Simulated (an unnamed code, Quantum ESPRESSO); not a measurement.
# Ir(100), 5 layers against a metal electrode, part 2 of 5

How does the Fermi level of Ir(100), 5 layers move as charge is added against a counter-electrode?

Quantum ESPRESSO 7.5; plane-wave DFT, PBE, GBRV ultrasoft pseudopotentials; geometry by the unnamed code with PAW datasets.

So far. Step 2 (Relaxation with the unnamed code): The relaxation lowers the energy by 8 meV an atom. Held were the atoms numbered 1, 2 and 3; the forces quoted are those on the free ones.

**3. Self-consistent run: charge -0.0221 e**

ESM with bc3 puts vacuum below and a metal electrode at the cell's upper end, z = c/2, which holds the counter charge and sets the zero of potential. tot_charge counts missing electrons, so a negative value adds electrons. The energies and forces that the log prints for charged cells are not used here.

Level of this step: plane-wave DFT, PBE, GBRV ultrasoft pseudopotentials (Quantum ESPRESSO 7.5).

q0.in

```
&control
  prefix = 'q0'
  outdir = './out'
  pseudo_dir = './pseudo'
  calculation = 'scf'
  tprnfor = .true.
/
&system
  ibrav = 0
  nat = 5
  ntyp = 1
  ecutwfc = 40
  ecutrho = 200
  occupations = 'smearing'
  smearing = 'mv'
  degauss = 0.02
  assume_isolated = 'esm'
  esm_bc = 'bc3'
  tot_charge = -0.0221
/
&electrons
  conv_thr = 1e-08
  mixing_beta = 0.4
  electron_maxstep = 120
  mixing_mode = 'local-TF'
/
ATOMIC_SPECIES
  Ir  192.2170  ir_pbe_v1.2.uspp.F.UPF
CELL_PARAMETERS angstrom
  2.71529003980000 0.00000000000000 0.00000000000000
  0.00000000000000 2.71529003980000 0.00000000000000
  0.00000000000000 0.00000000000000 22.68000000000000
ATOMIC_POSITIONS crystal
  Ir  0.000000000000 0.000000000000 -0.058823098161
  Ir  0.500000000000 0.500000000000 0.025832986439
  Ir  0.000000000000 0.000000000000 0.110489071139
  Ir  0.500000000000 0.500000000000 0.198019801318
  Ir  -0.000000000000 0.000000000000 0.279281651953
K_POINTS automatic
  10 10 1 0 0 0
```

Launch:

```
> OMP_NUM_THREADS=1 mpirun -n 4 pw.x -nk 4 -in q0.in > q0.out
```

Log:

```text
Program PWSCF v.7.5 starts
[citation notice left out]

     Parallel version (MPI & OpenMP), running on       4 processor cores
     Number of MPI processes:                 4
     Threads/MPI process:                     1

     MPI processes distributed on     1 nodes
[...]
Current dimensions of program PWSCF are:
     Max number of different atomic species (ntypx) = 10
     Max number of k-points (npk) =  40000
     Max angular momentum in pseudopotentials (lmaxx) =  4
     Message from routine setup:
     using ibrav=0 with symmetry is DISCOURAGED, use correct ibrav instead

     K-points division:     npool     =       4
     Subspace diagonalization in iterative solution of the eigenvalue problem:
     a serial algorithm will be used

     G-vector sticks info
     --------------------
     sticks:   dense  smooth     PW     G-vecs:    dense   smooth      PW
     Sum         421     341    109                54101    38649    7047

     Using Slab Decomposition

     bravais-lattice index     =            0
     lattice parameter (alat)  =       5.1312  a.u.
     unit-cell volume          =    1128.4235 (a.u.)^3
     number of atoms/cell      =            5
     number of atomic types    =            1
     number of electrons       =        75.02
     number of Kohn-Sham states=           45
     kinetic-energy cutoff     =      40.0000  Ry
     charge density cutoff     =     200.0000  Ry
     scf convergence threshold =      1.0E-08
     mixing beta               =       0.4000
     number of iterations used =            8  local-TF  mixing
     Exchange-correlation= SLA  PW   PBE  PBE
                           (   1   4   3   4   0   0   0)

     Effective Screening Medium Method
     =================================
     Boundary Conditions: Vacuum-Slab-Metal
     total charge in unit cell        =  -0.0221
     grid points for fit at edges     =        4

     celldm(1)=   5.131155  celldm(2)=   0.000000  celldm(3)=   0.000000
     celldm(4)=   0.000000  celldm(5)=   0.000000  celldm(6)=   0.000000

     crystal axes: (cart. coord. in units of alat)
               a(1) = (   1.000000   0.000000   0.000000 )
               a(2) = (   0.000000   1.000000   0.000000 )
               a(3) = (   0.000000   0.000000   8.352699 )

     reciprocal axes: (cart. coord. in units 2 pi/alat)
               b(1) = (  1.000000  0.000000  0.000000 )
               b(2) = (  0.000000  1.000000  0.000000 )
               b(3) = (  0.000000  0.000000  0.119722 )

     PseudoPot. # 1 for Ir read from file:
     ./pseudo/ir_pbe_v1.2.uspp.F.UPF
     Pseudo is Ultrasoft + core correction, Zval = 15.0
     Generated by new atomic code, or converted to UPF format
     Using radial grid of  983 points,  7 beta functions with:
                l(1) =   0
                l(2) =   0
                l(3) =   1
                l(4) =   1
                l(5) =   1
                l(6) =   2
                l(7) =   2
     Q(r) pseudized with  8 coefficients,  rinner =    1.400   1.400   1.400
                                                       1.400   1.400

     atomic species   valence    mass     pseudopotential
     Ir               15.00   192.21700     Ir( 1.00)

      8 Sym. Ops. (no inversion) found

   Cartesian axes

     site n.     atom                  positions (alat units)
         1        Ir     tau(   1) = (   0.0000000   0.0000000  -0.4913316  )
         2        Ir     tau(   2) = (   0.5000000   0.5000000   0.2157752  )
         3        Ir     tau(   3) = (   0.0000000   0.0000000   0.9228819  )
         4        Ir     tau(   4) = (   0.5000000   0.5000000   1.6539998  )
         5        Ir     tau(   5) = (   0.0000000   0.0000000   2.3327555  )

     number of k points=    21  Marzari-Vanderbilt smearing, width (Ry)=  0.0200
                       cart. coord. in units 2pi/alat
        k(    1) = (   0.0000000   0.0000000   0.0000000), wk =   0.0200000
        k(    2) = (   0.0000000   0.1000000   0.0000000), wk =   0.0800000
        k(    3) = (   0.0000000   0.2000000   0.0000000), wk =   0.0800000
        k(    4) = (   0.0000000   0.3000000   0.0000000), wk =   0.0800000
        k(    5) = (   0.0000000   0.4000000   0.0000000), wk =   0.0800000
        k(    6) = (   0.0000000  -0.5000000   0.0000000), wk =   0.0400000
        k(    7) = (   0.1000000   0.1000000   0.0000000), wk =   0.0800000
        k(    8) = (   0.1000000   0.2000000   0.0000000), wk =   0.1600000
        k(    9) = (   0.1000000   0.3000000   0.0000000), wk =   0.1600000
        k(   10) = (   0.1000000   0.4000000   0.0000000), wk =   0.1600000
[...]
k(   21) = (  -0.5000000  -0.5000000   0.0000000), wk =   0.0200000

     Dense  grid:    54101 G-vectors     FFT dimensions: (  24,  24, 200)

     Smooth grid:    38649 G-vectors     FFT dimensions: (  24,  24, 180)

     Initial potential from superposition of free atoms

     starting charge      72.4998, renormalised to      75.0221

     negative rho (up, down):  1.829E+00 0.000E+00
     Starting wfcs are   60 randomized atomic wfcs

     Self-consistent Calculation

     iteration #  1     ecut=    40.00 Ry     beta= 0.40
     Davidson diagonalization with overlap
     ethr =  1.00E-02,  avg # of iterations =  1.9

     negative rho (up, down):  1.683E+00 0.000E+00

     total energy              =    -908.78566356 Ry
     estimated scf accuracy    <      13.91926444 Ry

     iteration #  2     ecut=    40.00 Ry     beta= 0.40
[...]
negative rho (up, down):  1.642E+00 0.000E+00

[...]
total energy              =    -908.94063792 Ry
     estimated scf accuracy    <      10.96785201 Ry

     iteration #  3     ecut=    40.00 Ry     beta= 0.40
[...]
negative rho (up, down):  1.512E+00 0.000E+00

[...]
total energy              =    -907.94735424 Ry
     estimated scf accuracy    <       6.72056779 Ry

     iteration #  4     ecut=    40.00 Ry     beta= 0.40
[...]
negative rho (up, down):  1.563E+00 0.000E+00

[...]
total energy              =    -908.36782746 Ry
     estimated scf accuracy    <       0.72981818 Ry

     iteration #  5     ecut=    40.00 Ry     beta= 0.40
[...]
estimated scf accuracy    <      11.98268028 Ry

     iteration # 10     ecut=    40.00 Ry     beta= 0.40
[...]
negative rho (up, down):  1.631E+00 0.000E+00

[...]
total energy              =    -909.23804347 Ry
     estimated scf accuracy    <       5.56156571 Ry

     iteration # 11     ecut=    40.00 Ry     beta= 0.40
[...]
negative rho (up, down):  1.632E+00 0.000E+00

[...]
total energy              =    -909.23357032 Ry
     estimated scf accuracy    <       4.81019646 Ry

     iteration # 12     ecut=    40.00 Ry     beta= 0.40
[...]
negative rho (up, down):  1.629E+00 0.000E+00

[...]
total energy              =    -909.22243556 Ry
     estimated scf accuracy    <       4.59263671 Ry

[... 43 further iterations ...]
     iteration # 56     ecut=    40.00 Ry     beta= 0.40
[...]
negative rho (up, down):  1.558E+00 0.000E+00

[...]
total energy              =    -908.71215399 Ry
     estimated scf accuracy    <       0.00000135 Ry

     iteration # 57     ecut=    40.00 Ry     beta= 0.40
[...]
negative rho (up, down):  1.558E+00 0.000E+00

[...]
total energy              =    -908.71195007 Ry
     estimated scf accuracy    <       0.00000020 Ry

     iteration # 58     ecut=    40.00 Ry     beta= 0.40
[...]
negative rho (up, down):  1.558E+00 0.000E+00

[...]
total energy              =    -908.71190211 Ry
     estimated scf accuracy    <       0.00000059 Ry

     iteration # 59     ecut=    40.00 Ry     beta= 0.40
[...]
negative rho (up, down):  1.558E+00 0.000E+00

[...]
total energy              =    -908.71194510 Ry
     estimated scf accuracy    <       0.00000118 Ry

     iteration # 60     ecut=    40.00 Ry     beta= 0.40
[...]
negative rho (up, down):  1.558E+00 0.000E+00

[...]
total energy              =    -908.71176665 Ry
     estimated scf accuracy    <       0.00000006 Ry

     iteration # 61     ecut=    40.00 Ry     beta= 0.40
[...]
negative rho (up, down):  1.558E+00 0.000E+00

[...]
total energy              =    -908.71181782 Ry
     estimated scf accuracy    <       0.00000027 Ry

     iteration # 62     ecut=    40.00 Ry     beta= 0.40
[...]
negative rho (up, down):  1.558E+00 0.000E+00

[...]
total energy              =    -908.71167011 Ry
     estimated scf accuracy    <       0.00000105 Ry

     iteration # 63     ecut=    40.00 Ry     beta= 0.40
[...]
negative rho (up, down):  1.558E+00 0.000E+00

[...]
total energy              =    -908.71177871 Ry
     estimated scf accuracy    <       0.00000002 Ry

     iteration # 64     ecut=    40.00 Ry     beta= 0.40
[...]
negative rho (up, down):  1.558E+00 0.000E+00

[...]
total energy              =    -908.71178932 Ry
     estimated scf accuracy    <       0.00000001 Ry

     iteration # 65     ecut=    40.00 Ry     beta= 0.40
[...]
negative rho (up, down):  1.558E+00 0.000E+00

[...]
End of self-consistent calculation

          k = 0.0000 0.0000 0.0000 (  4831 PWs)   bands (ev):

   -53.7328 -53.5589 -53.3324 -53.3324 -53.2751 -53.2751 -53.2342 -53.1108
   -53.1108 -52.6113 -52.5804 -52.5804 -52.5361 -52.4757 -52.4757 -14.1614
   -12.8262 -11.4387 -10.8837 -10.7424 -10.6170 -10.1461  -9.0759  -8.0802
    -7.6666  -7.2261  -7.2261  -6.4301  -6.3868  -6.3868  -5.7671  -5.4154
    -5.0943  -4.9515  -4.9515  -4.7019  -4.3118  -3.5578  -3.4632  -3.4632
    -3.2669  -2.9003  -2.7576  -2.5513  -2.5513

          k = 0.0000 0.1000 0.0000 (  4831 PWs)   bands (ev):

   -53.7203 -53.5668 -53.3679 -53.3448 -53.3250 -53.2703 -53.2088 -53.1504
   -53.1111 -52.6198 -52.6053 -52.5783 -52.5333 -52.5134 -52.4731 -13.8805
   -12.5829 -11.2239 -10.6856 -10.5292 -10.4082  -9.9465  -8.9439  -8.0337
    -7.5139  -7.2893  -7.1539  -7.0272  -6.4409  -6.4206  -5.8147  -5.4420
    -5.3288  -5.0804  -4.8599  -4.5160  -4.3900  -4.2174  -4.0820  -3.6695
    -3.1800  -3.1309  -2.9065  -2.4736  -1.9831

          k = 0.0000 0.2000 0.0000 (  4800 PWs)   bands (ev):

   -53.6915 -53.6016 -53.4736 -53.4439 -53.3050 -53.2574 -53.2388 -53.2066
   -53.1128 -52.7137 -52.6130 -52.5985 -52.5728 -52.5244 -52.4662 -13.1164
   -12.0118 -10.8514 -10.3686 -10.1115  -9.8252  -9.1623  -8.3328  -8.0261
    -7.4344  -7.2169  -7.1615  -7.1368  -6.9838  -6.6315  -6.0348  -5.9424
    -5.6356  -5.3803  -4.9290  -4.8389  -4.6377  -4.5600  -4.3186  -3.5858
    -3.2930  -2.8894  -2.7239  -2.5976  -0.6300

          k = 0.0000 0.3000 0.0000 (  4792 PWs)   bands (ev):

   -53.6981 -53.6703 -53.5663 -53.5463 -53.3105 -53.2794 -53.2394 -53.2297
   -53.1176 -52.8237 -52.7292 -52.5924 -52.5660 -52.5171 -52.4577 -12.1197
   -11.5373 -10.7583 -10.1010  -9.8932  -8.9325  -8.3379  -8.0081  -7.5366
    -7.4311  -7.2782  -6.9619  -6.9315  -6.8434  -6.7425  -6.3414  -6.2580
    -6.1352  -6.0404  -5.0440  -4.7068  -4.3470  -4.1067  -3.9024  -3.8059
    -3.1470  -2.9535  -2.7177  -1.8902   0.5621

          k = 0.0000 0.4000 0.0000 (  4816 PWs)   bands (ev):

   -53.7739 -53.7332 -53.6659 -53.5433 -53.3423 -53.2603 -53.2588 -53.2208
   -53.1255 -52.9054 -52.8184 -52.5892 -52.5606 -52.5123 -52.4509 -11.4224
   -11.3828 -10.7297 -10.1157  -9.5005  -8.4161  -8.1482  -7.9514  -7.6248
    -7.2340  -7.2010  -7.1921  -7.1193  -6.7074  -6.6574  -6.5368  -6.3973
    -5.4284  -5.2648  -4.7433  -4.6784  -3.6312  -3.5062  -3.4452  -3.2248
    -2.9585  -2.8970  -2.6035  -1.1398   0.6051

          k = 0.0000-0.5000 0.0000 (  4802 PWs)   bands (ev):

   -53.8095 -53.7551 -53.7124 -53.5321 -53.3497 -53.2749 -53.2513 -53.2114
   -53.1303 -52.9347 -52.8510 -52.5883 -52.5585 -52.5106 -52.4482 -11.3789
   -11.3227 -10.5660 -10.1842  -9.2522  -8.2240  -8.0444  -7.9901  -7.7084
    -7.4549  -7.3626  -7.2940  -7.1062  -6.7110  -6.6173  -6.4338  -6.2864
    -5.5816  -4.7407  -4.5575  -3.8478  -3.5363  -3.4110  -3.3127  -3.1047
    -2.8988  -1.9744  -1.4735  -0.9652  -0.9397

[...]
the Fermi energy is    -3.7655 ev

!    total energy              =    -908.71179948 Ry
     estimated scf accuracy    <          1.3E-09 Ry
     smearing contrib. (-TS)   =       0.00196420 Ry
     internal energy E=F+TS    =    -908.71376368 Ry

     The total energy is F=E-TS. E is the sum of the following terms:
     one-electron contribution =  -73470.60867817 Ry
     hartree contribution      =   36728.17856190 Ry
     xc contribution           =    -251.79600360 Ry
     ewald contribution        =   36085.51235618 Ry

     convergence has been achieved in  65 iterations

     negative rho (up, down):  1.558E+00 0.000E+00

     Forces acting on atoms (cartesian axes, Ry/au):

     atom    1 type  1   force =     0.00000000    0.00000000    0.02725457
     atom    2 type  1   force =     0.00000000    0.00000000   -0.03970934
     atom    3 type  1   force =     0.00000000    0.00000000    0.01314755
     atom    4 type  1   force =     0.00000000    0.00000000    0.00034220
     atom    5 type  1   force =     0.00000000    0.00000000   -0.00101446

     Total force =     0.049936     Total SCF correction =     0.000375

[...]
=------------------------------------------------------------------------------=
   JOB DONE.
=------------------------------------------------------------------------------=
[...]
```

This step gave:

```
Fermi energy                                                   : -3.765 eV
vacuum line at the lower end of the cell, over the Fermi level : 5.527 eV
slope of the potential above                                   : -0.5402 eV/Å
vacuum line at the upper end of the cell, over the Fermi level : 3.766 eV
```

The potential energy, planar mean oscillates, so the rows of the table below give means over windows of 1.93 Å about each position, cut where the curve ends. Its maxima inside the range that stand out by 2 % of the span (Å: eV): -0.3: -3.98, 1.6: -4.36, 3.5: -3.50, 5.4: -5.09, 8.6: 5.05. Its minima: -1.4: -22.4, 0.6: -23.0, 2.5: -23.0, 4.5: -23.0, 6.3: -22.5.

Electrostatic potential energy of an electron; zero at the Fermi level. Potential energy, planar mean against z; means over each step:

| z (Å) | potential energy, planar mean (eV) |
| --- | --- |
| -10.38 | 5.53 |
| -8.45 | 5.53 |
| -6.52 | 5.52 |
| -4.59 | 5.50 |
| -2.66 | 0.453 |
| -0.73 | -13.7 |
| 1.20 | -14.2 |
| 3.13 | -13.5 |
| 5.06 | -14.9 |
| 6.99 | -8.52 |
| 8.92 | 4.87 |
| 10.85 | 4.19 |

The run needed 65 iterations to bring the estimated error under 1e-08 Ry.

Inside the slab this potential holds the local part of the pseudopotentials, which can be repulsive at the nuclei; only its value in the vacuum has a meaning of its own.

Gauss's law asks for a slope of 180.95 q/A = -0.542 eV/Å in the gap; the run gives -0.540.

**4. SCF with pw.x: charge -0.0111 e**

The charge is stepped; where the run before has converged, its density is the start.

q1.in is the input of step 3 with these lines changed:

```diff
@@ -1,3 +1,3 @@
 &control
-  prefix = 'q0'
+  prefix = 'q1'
   outdir = './out'
@@ -18,3 +18,3 @@
   esm_bc = 'bc3'
-  tot_charge = -0.0221
+  tot_charge = -0.0111
 /
@@ -25,2 +25,3 @@
   mixing_mode = 'local-TF'
+  startingpot = 'file'
 /
```

Launch:

```
> cp -r out/q0.save out/q1.save
> OMP_NUM_THREADS=1 mpirun -n 4 pw.x -nk 4 -in q1.in > q1.out
```

Log:

```text
[banner, memory and clock lines left out]
Program PWSCF v.7.5 starts
[...]
Message from routine setup:
[...]
number of electrons       =        75.01
     number of Kohn-Sham states=           45
     kinetic-energy cutoff     =      40.0000  Ry
     charge density cutoff     =     200.0000  Ry
[...]
number of k points=    21  Marzari-Vanderbilt smearing, width (Ry)=  0.0200
[...]
Dense  grid:    54101 G-vectors     FFT dimensions: (  24,  24, 200)
[...]
The initial density is read from file :
[...]
negative rho (up, down):  1.558E+00 0.000E+00
     Starting wfcs are   60 randomized atomic wfcs
[...]
negative rho (up, down):  1.560E+00 0.000E+00
[...]
estimated scf accuracy    <       4.24821137 Ry
[...]
negative rho (up, down):  1.559E+00 0.000E+00
[...]
estimated scf accuracy    <       0.48911231 Ry
[...]
negative rho (up, down):  1.559E+00 0.000E+00
[...]
estimated scf accuracy    <       0.00786310 Ry
[...]
negative rho (up, down):  1.558E+00 0.000E+00
[...]
estimated scf accuracy    <       0.00502793 Ry
[...]
negative rho (up, down):  1.558E+00 0.000E+00
[...]
estimated scf accuracy    <       0.00594193 Ry
[...]
negative rho (up, down):  1.557E+00 0.000E+00
[...]
estimated scf accuracy    <       0.00606013 Ry
[...]
negative rho (up, down):  1.557E+00 0.000E+00
[...]
estimated scf accuracy    <       0.00140869 Ry
[...]
negative rho (up, down):  1.557E+00 0.000E+00
[...]
estimated scf accuracy    <       0.00024422 Ry
[...]
negative rho (up, down):  1.557E+00 0.000E+00
[...]
estimated scf accuracy    <       0.00027614 Ry
[...]
negative rho (up, down):  1.558E+00 0.000E+00
[...]
estimated scf accuracy    <       0.00027101 Ry
[...]
negative rho (up, down):  1.558E+00 0.000E+00
[...]
estimated scf accuracy    <       0.00112627 Ry
[...]
negative rho (up, down):  1.558E+00 0.000E+00
[...]
estimated scf accuracy    <       0.00001337 Ry
[...]
negative rho (up, down):  1.558E+00 0.000E+00
[...]
estimated scf accuracy    <       0.00008057 Ry
[...]
negative rho (up, down):  1.558E+00 0.000E+00
[...]
estimated scf accuracy    <       0.00008658 Ry
[...]
negative rho (up, down):  1.558E+00 0.000E+00
[...]
estimated scf accuracy    <       0.00000411 Ry
[...]
negative rho (up, down):  1.558E+00 0.000E+00
[...]
estimated scf accuracy    <       0.00000981 Ry
[...]
negative rho (up, down):  1.558E+00 0.000E+00
[...]
estimated scf accuracy    <       0.00000160 Ry
[...]
negative rho (up, down):  1.558E+00 0.000E+00
[...]
estimated scf accuracy    <       0.00000248 Ry
[...]
negative rho (up, down):  1.558E+00 0.000E+00
[...]
estimated scf accuracy    <       0.00000094 Ry
[...]
negative rho (up, down):  1.558E+00 0.000E+00
[...]
estimated scf accuracy    <       0.00000031 Ry
[...]
negative rho (up, down):  1.558E+00 0.000E+00
[...]
estimated scf accuracy    <       0.00000020 Ry
[...]
negative rho (up, down):  1.558E+00 0.000E+00
[...]
estimated scf accuracy    <       0.00000024 Ry
[...]
negative rho (up, down):  1.558E+00 0.000E+00
[...]
estimated scf accuracy    <       0.00000020 Ry
[...]
negative rho (up, down):  1.558E+00 0.000E+00
[...]
estimated scf accuracy    <       0.00000013 Ry
[...]
negative rho (up, down):  1.558E+00 0.000E+00
[...]
estimated scf accuracy    <       0.00000011 Ry
[...]
negative rho (up, down):  1.558E+00 0.000E+00
[...]
estimated scf accuracy    <       0.00000002 Ry
[...]
negative rho (up, down):  1.558E+00 0.000E+00
[...]
the Fermi energy is    -4.6542 ev
!    total energy              =    -908.70779121 Ry
     estimated scf accuracy    <          4.0E-09 Ry
     smearing contrib. (-TS)   =       0.00200698 Ry
     internal energy E=F+TS    =    -908.70979820 Ry
[...]
one-electron contribution =  -73465.70396239 Ry
     hartree contribution      =   36723.27314718 Ry
     xc contribution           =    -251.79133917 Ry
     ewald contribution        =   36085.51235618 Ry
     convergence has been achieved in  27 iterations
     negative rho (up, down):  1.558E+00 0.000E+00
[...]
Total force =     0.050058     Total SCF correction =     0.000544
[...]
```

Read from the output:

| Item | Value |
| --- | --- |
| Fermi energy | -4.654 eV |
| vacuum line at the lower end of the cell, over the Fermi level | 5.524 eV |
| slope of the potential above | -0.2707 eV/Å |
| vacuum line at the upper end of the cell, over the Fermi level | 4.655 eV |

The electrode's potential over the Fermi level goes from 3.766 to 4.655 eV, the far face's from 5.527 to 5.524 eV.

[end of part 2 of 5]

[Logs are printed without paths, hosts, clocks, repeated set-up lines and the standing remarks that a program may print on its own settings, such as how far it seeks lower states.]

[Hosts, paths, dates, database ids (printed as entryN), source tags and the programs' standing remarks are cut or masked in the printed files.]

[Maps of the electrostatic potential energy from the unnamed code leave out the sawtooth potential of an applied field or a dipole correction, so their vacuum need not be flat; planar profiles and work functions include it.]
